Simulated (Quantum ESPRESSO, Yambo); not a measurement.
# PtS2 (1T monolayer): Bethe-Salpeter spectra with Yambo, part 3 of 4

Wanted: excitons and ε₂ of PtS2 (1T monolayer), with cost.

Quantum ESPRESSO 7.5 and Yambo 5.3.0; PBE and many-body steps on it, plane waves. Known limits of the many-body steps: not at the basis limit; no spin polarisation; d states lean on the start; no spin-orbit coupling; bindings not settled in the k mesh.

So far. Step 10 (Finite momentum (q 3)): The lowest state lies at 2.320 eV.

## 12. Window without empty bands

Level of this step: Bethe-Salpeter equation on PBE with a scissors shift, plane waves, norm-conserving pseudopotentials (Yambo).

File bse9.in:

```
optics
bss
bse
em1s
dipoles
rim_cut
rim_w
RandQpts= 3000000
RandGvec= 100 RL
CUTGeo= "slab z"
RandGvecW= 9 RL
Chimod= "HARTREE"
BSKmod= "SEX"
BSEmod= "resonant"
BSSmod= "d"
BSENGexx= 30 Ry
BSENGBlk= 6 Ry
% BSEQptR
 1 | 1 |
%
% BSEBands
 14 | 15 |
%
% BEnRange
 0 | 6 | eV
%
% BDmRange
 0.1 | 0.1 | eV
%
BEnSteps= 121
% BLongDir
 1 | 0 | 0 |
%
% BndsRnXs
 1 | 51 |
%
NGsBlkXs= 6 Ry
% LongDrXs
 1 | 1 | 0 |
%
% KfnQP_E
 1.232 | 1.0 | 1.0 |
%
WRbsWF
```

Run with:

```bash
$ OMP_NUM_THREADS=1 mpirun -n 4 yambo -F bse9.in -J bse9,bse2_W -C bse9 > bse9.log
```

The program printed:

```text
 Yambo, version 5.3.0

 [02] CORE Variables Setup
 =========================

  [... cell, symmetries and grids as in the set-up ...]

  [02.05] Energies & Occupations
  ==============================

  [X] === General ===
  [X] Electronic Temperature                        :  0.000000  0.000000 [eV K]
  [X] Bosonic    Temperature                        :  0.000000  0.000000 [eV K]
  [X] Finite Temperature mode                       : no
  [X] El. density                                   :  0.18084E+24 [cm-3]
  [X] Fermi Level                                   : -0.891573 [eV]

  [X] === Gaps and Widths ===
  [X] Conduction Band Min                           :  2.039184 [eV]
  [X] Valence Band Max                              :  0.000000 [eV]
  [X] Filled Bands                                  :  15
  [X] Empty Bands                                   :   16   92
  [X] Direct Gap                                    :  2.064822 [eV]
  [X] Direct Gap localized at k                     :  2
  [X] Indirect Gap                                  :  2.039184 [eV]
  [X] Indirect Gap between kpts                     :   5   2
  [X] Last valence band width                       :  1.366419 [eV]
  [X] 1st conduction band width                     :  1.156560 [eV]

 [03] Transferred momenta grid and indexing
 ==========================================

 IBZ Q-points                                      :   7
 BZ  Q-points                                      :   36

 K/Q-points units:
 rlu = crystal or reduced units; cc = cartesian coordinates; iku = interal k-units

 Q [1]          [rlu]:  0.000000  0.000000  0.000000
 Q [2]          [rlu]:  0.48455E-17  0.16667       0.0000
 Q [3]          [rlu]:  0.96910E-17  0.33333       0.0000
[...]
[K+QP] Fermi Level                                :  0.000000 [eV]

  [K+QP] === Gaps and Widths ===
  [K+QP] Conduction Band Min                        :  2.039184 [eV]
  [K+QP] Valence Band Max                           :  0.000000 [eV]
  [K+QP] Filled Bands                               :  15
  [K+QP] Empty Bands                                :   16   92
  [K+QP] Direct Gap                                 :  2.064822 [eV]
  [K+QP] Direct Gap localized at k                  :  2
  [K+QP] Indirect Gap                               :  2.039184 [eV]
  [K+QP] Indirect Gap between kpts                  :   5   2
  [K+QP] Last valence band width                    :  1.366419 [eV]
  [K+QP] 1st conduction band width                  :  1.156560 [eV]

  [coarse-grid] Minimum Bare Gap        [ev]:  2.039184
  [coarse-grid] Minimum Gap Correction  [ev]:  0.000000

  Eqp @ K [1]
  -98.63536 -52.78141 -52.78141 -52.67634 -13.98564 -11.76250  -5.52509  -5.52509
  -5.143562 -2.833696 -2.833696 -0.771738 -0.659837 -0.288475 -0.288475  3.195743
   3.195743  5.368272  5.856387  6.369827  6.696674  8.337245  8.752103  8.752103
[...]
Eqp @ K [2]
[...]
Eqp @ K [3]
[...]
Eqp @ K [4]
[...]
Eqp @ K [5]
[...]
Eqp @ K [6]
[...]
Eqp @ K [7]
[...]
2.14760   6.85912   8.97477   8.97477   9.37352   9.39557  10.12760  10.12760
   11.28699  11.28699  11.49277  11.57368  12.07603  12.07603  13.00620  13.00620

 [07] Dipoles
 ============

  [07.01] Setup: observables and procedures
  =========================================

  [RD./bse2_W//ndb.dipoles]-------------------------------------------------------
   Brillouin Zone Q/K grids (IBZ/BZ)                :    7   36    7   36
   RL vectors                                       :  15319 [WF]
   Electronic Temperature                           :  0.000000 [K]
   Bosonic    Temperature                           :  0.000000 [K]

[ERROR] STOP signal received while in[09.01.01] Transition pre-analysis @q1
[ERROR] The whole BSE has zero dimension !
```

The run stopped with an error.

The program's words: [ERROR] STOP signal received while in[09.01.01] Transition pre-analysis @q1 [ERROR] The whole BSE has zero dimension !

The fault put into this input: window without empty bands.

## 13. Empty states on the mesh, 9×9×1 mesh, 34 bands

This step: Quantum ESPRESSO 7.5; DFT, PBE, plane waves, norm-conserving pseudopotentials.

File pw.in:

```
&control
  calculation = 'nscf'
  prefix = 'x'
  outdir = 'o'
  pseudo_dir = 'pseudo'
/
&system
  ibrav = 0
  nat = 3
  ntyp = 2
  ecutwfc = 76.0
  nbnd = 34
  force_symmorphic = .true.
/
&electrons
  conv_thr = 1e-9
  electron_maxstep = 80
  diago_full_acc = .true.
  diago_thr_init = 5e-6
/
ATOMIC_SPECIES
  Pt 195.08 Pt.upf
  S 32.06 S.upf
CELL_PARAMETERS angstrom
  3.5735367340 0.0000000000 0.0000000000
  -1.7867683670 3.0947735930 0.0000000000
  0.0000000000 0.0000000000 15.0000000000
ATOMIC_POSITIONS crystal
  Pt 0.0000000000 0.0000000000 0.5000000000
  S 0.3333333333 0.6666666667 0.5818567013
  S 0.6666666667 0.3333333333 0.4181432987
K_POINTS automatic
  9 9 1 0 0 0
```

Run with:

```bash
$ OMP_NUM_THREADS=1 mpirun -n 4 pw.x -nk 4 -in pw.in > pw.out
```

The program printed:

```text
[banner, memory and clock lines left out]
Program PWSCF v.7.5 starts

     Atomic positions and unit cell read from directory:
     o/x.save/

     Message from routine setup:
     using ibrav=0 with symmetry is DISCOURAGED, use correct ibrav instead

     G-vector sticks info

     bravais-lattice index     =            0
     lattice parameter (alat)  =       6.7530  a.u.
     unit-cell volume          =    1119.4765 (a.u.)^3
     number of atoms/cell      =            3
     number of atomic types    =            2
     number of electrons       =        30.00
[...]
14.4151  14.4151

          k = 0.0000 0.1283 0.0000 ( 12567 PWs)   bands (ev):

[...]
14.7358  14.9677

          k = 0.0000 0.2566 0.0000 ( 12522 PWs)   bands (ev):

[...]
1.8855   5.4456   5.6319   5.9753   6.8868   7.5341   8.4092   9.2926
     9.3539   9.9516  10.5740  11.3222  11.4656  11.8431  12.4547  13.8148
    14.6124  14.8003

          k = 0.0000 0.3849 0.0000 ( 12540 PWs)   bands (ev):

     [... further k-points ...]

     highest occupied, lowest unoccupied level (ev):    -0.9326    0.8765

     XML data file, pseudopotentials, collected wavefunctions
```

The job ended after 11 s (4 MPI ranks; peak memory 0.46 GiB; 45 s of CPU time).

Numbers from this step:

```
gap                                                           : 1.809 eV
k of the valence top                                          : 0, 0.1111, 0
k of the conduction bottom                                    : 0, 0.2222, 0
least direct gap                                              : 1.876 eV
k points computed                                             : 12
lowest point of the top converged band, above the valence top : 13.57 eV
```

On this mesh the gap is 1.809 eV.

## 14. Conversion and set-up

This step: Yambo 5.3.0; conversion and set-up on PBE, plane waves, norm-conserving pseudopotentials.

Run with:

```bash
$ (cd o/x.save; p2y > p2y.log; mv SAVE ../..); yambo > setup.log
```

The program printed:

```text
 Yambo, version 5.3.0

 [02] CORE Variables Setup
 =========================

  [02.01] Unit cells
  ==================

  Cell kind             :  HCP
  Atoms in the cell     :  Pt  S
  number of Pt atoms    :  1
  number of S  atoms    :  2

  List of atomic masses
  Mass of Pt    :  195.0800
  Mass of S     :  32.06000

  List of atomic coordinates    : [cc]
  Pt1       :   0.00000   0.00000  14.17295  order 1
  S1       : -0.33765E-09   3.8988       16.493      order 2
  S2       :   3.37650   1.94942  11.85264  order 3

[...]
K/Q-points units:
 rlu = crystal or reduced units; cc = cartesian coordinates; iku = interal k-units

 Q [ 1]         [rlu]:  0.000000  0.000000  0.000000
 Q [ 2]         [rlu]:  0.32303E-17  0.11111       0.0000
 Q [ 3]         [rlu]:  0.64607E-17  0.22222       0.0000
[...]
Q [ 8]         [rlu]:  0.111111  0.333333  0.000000
 Q [ 9]         [rlu]:  0.111111  0.444444  0.000000
 Q [10]         [rlu]:  0.222222  0.222222  0.000000
 Q [11]         [rlu]:  0.222222  0.333333  0.000000
 Q [12]         [rlu]:  0.333333  0.333333  0.000000

  [03.01] X indexes
  =================

   [03.01.01] Sigma indexes
   ========================

 [06] Game Over & Game summary
```

## 15. k mesh (9×9×1)

This step: Bethe-Salpeter equation on PBE with a scissors shift, plane waves, norm-conserving pseudopotentials.

File bse10.in:

```
optics
bss
bse
em1s
dipoles
rim_cut
rim_w
RandQpts= 3000000
RandGvec= 100 RL
CUTGeo= "slab z"
RandGvecW= 9 RL
Chimod= "HARTREE"
BSKmod= "SEX"
BSEmod= "resonant"
BSSmod= "d"
BSENGexx= 30 Ry
BSENGBlk= 4 Ry
% BSEQptR
 1 | 1 |
%
% BSEBands
 10 | 17 |
%
% BEnRange
 0 | 7 | eV
%
% BDmRange
 0.1 | 0.1 | eV
%
BEnSteps= 141
% BLongDir
 1 | 0 | 0 |
%
% BndsRnXs
 1 | 34 |
%
NGsBlkXs= 4 Ry
% LongDrXs
 1 | 1 | 0 |
%
% KfnQP_E
 1.232 | 1.0 | 1.0 |
%
WRbsWF
```

Run with:

```bash
$ OMP_NUM_THREADS=1 mpirun -n 4 yambo -F bse10.in -J bse10 -C bse10 > bse10.log
```

The program printed:

```text
 Yambo, version 5.3.0

 [02] CORE Variables Setup
 =========================

  [... cell, symmetries and grids as in the set-up ...]

  [02.05] Energies & Occupations
  ==============================

  [X] === General ===
  [X] Electronic Temperature                        :  0.000000  0.000000 [eV K]
  [X] Bosonic    Temperature                        :  0.000000  0.000000 [eV K]
  [X] Finite Temperature mode                       : no
  [X] El. density                                   :  0.18084E+24 [cm-3]
[...]
< -Wc [G = 5,G`=0] > 0.805594E-5  0.00000 * < -Wc [G = 6,G`=0] > 0.698956E-4  0.00000
     < -Wc [G = 7,G`=0] > 0.698828E-4  0.00000 * < -Wc [G = 8,G`=0] >-0.123407E-4  0.00000
     < -Wc [G = 9,G`=0] >-0.123403E-4  0.00000

    [09.01.05.04] Screened interaction header I/O
    =============================================

    [09.01.05.05] Main kernel loop
    ==============================

    [09.01.05.06] Wave-Function Phases
    ==================================

    [BSE] WF phases found       :  84.02778 [o/o]

   [09.01.06] BSE solver(s) @q1
   ============================

   [09.01.07] Diago Solver @q1
   ===========================

 [12] Game Over & Game summary
```

This step gave:

| Quantity | Value |
| --- | --- |
| transitions in the window | 972 |
| direct gap of the transition levels | 3.108 eV |
| lowest state | 2.280 eV |
| first strong exciton (over a fiftieth of the strongest listed) | 2.340 eV |
| binding of the lowest state below the direct gap | 0.8279 eV |

The lowest state lies at 2.280 eV, 0.828 eV under the direct gap.

The Im polarisability of the sheet has structure finer than the step of the table below, so its rows give means over 0.25 eV, whole bins alone (the curve runs from 0 to 7 eV). Peaks (eV: height): BSE 2.450: 59.8, 2.850: 22.4; no electron-hole interaction 3.250: 31.1, 3.750: 21.7.

Sheet polarisability (bohr); field along x; broadening 0.1 eV; transition window only. Limits: finite bands, cutoff and mesh; no spin polarisation; d states lean on the start; no spin-orbit coupling; exciton not shown settled in the k mesh. Im polarisability of the sheet against photon energy; means over each step:

| photon energy (eV) | BSE | no electron-hole interaction |
| --- | --- | --- |
| 0.25 | 0.208 | 0.0989 |
| 0.50 | 0.258 | 0.114 |
| 0.75 | 0.331 | 0.134 |
| 1.00 | 0.442 | 0.160 |
| 1.25 | 0.624 | 0.194 |
| 1.50 | 0.960 | 0.240 |
| 1.75 | 1.70 | 0.308 |
| 2.00 | 4.07 | 0.413 |
| 2.25 | 20.7 | 0.589 |
| 2.50 | 40.8 | 0.931 |
| 2.75 | 18.0 | 1.79 |
| 3.00 | 17.3 | 5.80 |
| 3.25 | 11.6 | 23.8 |
| 3.50 | 9.43 | 17.3 |
| 3.75 | 8.22 | 19.8 |
| 4.00 | 7.63 | 18.2 |
| 4.25 | 7.00 | 15.1 |
| 4.50 | 6.93 | 12.5 |
| 4.75 | 4.02 | 8.91 |
| 5.00 | 3.00 | 8.68 |
| 5.25 | 2.48 | 9.26 |
| 5.50 | 2.05 | 6.67 |
| 5.75 | 2.27 | 5.48 |
| 6.00 | 2.72 | 3.94 |
| 6.25 | 1.19 | 2.54 |
| 6.50 | 1.11 | 2.53 |
| 6.75 | 0.840 | 4.10 |

The window of bands is narrower than in the first exciton run, so this row is not like for like with it.

## 16. Empty states on the mesh, 12×12×1 mesh, 34 bands

This step: Quantum ESPRESSO 7.5; DFT, PBE, plane waves, norm-conserving pseudopotentials.

pw.in, as its differences from that of step 13:

```diff
@@ -32,2 +32,2 @@
 K_POINTS automatic
-  9 9 1 0 0 0
+  12 12 1 0 0 0
```

Run with:

```bash
$ OMP_NUM_THREADS=1 mpirun -n 4 pw.x -nk 4 -in pw.in > pw.out
```

The program printed:

```text
[banner, memory and clock lines left out]
Program PWSCF v.7.5 starts

     Atomic positions and unit cell read from directory:
     o/x.save/

     Message from routine setup:
     using ibrav=0 with symmetry is DISCOURAGED, use correct ibrav instead

     G-vector sticks info

     bravais-lattice index     =            0
     lattice parameter (alat)  =       6.7530  a.u.
     unit-cell volume          =    1119.4765 (a.u.)^3
     number of atoms/cell      =            3
     number of atomic types    =            2
     number of electrons       =        30.00
[...]
14.4151  14.4151

          k = 0.0000 0.0962 0.0000 ( 12571 PWs)   bands (ev):

[...]
14.4579  14.8016

          k = 0.0000 0.1925 0.0000 ( 12560 PWs)   bands (ev):

[...]
1.9722   5.1528   5.5708   5.9812   6.4760   7.1812   8.2472   8.8336
     8.8561  10.2022  10.8604  11.4809  11.6612  12.2033  12.4989  13.5339
    15.1025  15.2228

          k = 0.0000 0.2887 0.0000 ( 12528 PWs)   bands (ev):

     [... further k-points ...]

     highest occupied, lowest unoccupied level (ev):    -0.8916    0.8753

     XML data file, pseudopotentials, collected wavefunctions
```

Wall time 18 s (4 MPI ranks); peak memory 0.46 GiB.

This step gave:

- gap: 1.767 eV
- k of the valence top: 0.1667, 0.1667, 0
- k of the conduction bottom: 0, 0.25, 0
- least direct gap: 1.907 eV
- k points computed: 19
- lowest point of the top converged band, above the valence top: 13.53 eV

On this mesh the gap is 1.767 eV.

(Part 3 of 4 ends here.)

[Paths, hosts, dates, memory and timing lines, banners, echoed tables and standing remarks are left out of the program output.]

[Logs are printed without paths, hosts, clocks, repeated set-up lines and the standing remarks that a program may print on its own settings, such as how far it seeks lower states.]

[Runs of the session that timed out or met a known fault of the program may be left out.]

[Hosts, paths, dates, database ids (printed as entryN), source tags and the programs' standing remarks are cut or masked in the printed files.]
